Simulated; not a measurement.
# Calculated records

## 1T-NiSe2 monolayer in a perpendicular field

The cell holds 3 atoms: 2 Se and 1 Ni. Cell: a = 3.493 Å, b = 3.493 Å, c = 20.517 Å, α = 90.0°, β = 90.0°, γ = 120.0°. Vacuum lies along c.

* method: plane-wave DFT, PBE-D3(BJ), built-in PAW (and 4 further levels or steps)
* program: unnamed code
* settings of one run: cutoff 420 eV, 18×18×1 k-mesh, smearing width 0.05 eV, 1 layers, stack 1T-NiSe2 monolayer, PAW set soft 2
* cost: 13 runs, 4.4 min in all on 4 threads of Arm Neoverse V1, shared host (the runs of this entry)
* notes: The program’s warnings: xc potential rough in thin density. Semilocal functionals give gaps that are too small, and excitons are not included. The main runs have no spin polarisation; a magnetic state could lie lower and would change these results. The field series itself is without spin-orbit coupling.
* gap without field: 0.0916 eV
* ionisation energy, upper face: 4.90 eV
* electron affinity, upper face: 4.81 eV
* equivalent conductor thickness, atoms held: 4.95 Å
* equivalent conductor thickness, atoms relaxed: 4.96 Å

The induced dipole equals that of a perfect conductor 4.95 Å thick, while the outer atoms lie 2.52 Å apart; an out-of-plane ε follows only once a thickness t is chosen, by 1 − 1/ε = 4.95 Å / t. The gap stays within 0.01 eV of 0.09 eV over the fields run, up to 0.35 V/Å in size.

[Hosts, paths, dates, database ids (printed as entryN), source tags and the programs' standing remarks are cut or masked in the printed files.]

[Maps of the electrostatic potential energy from the program leave out the sawtooth potential of an applied field or a dipole correction, so their vacuum need not be flat; planar profiles and work functions include it.]
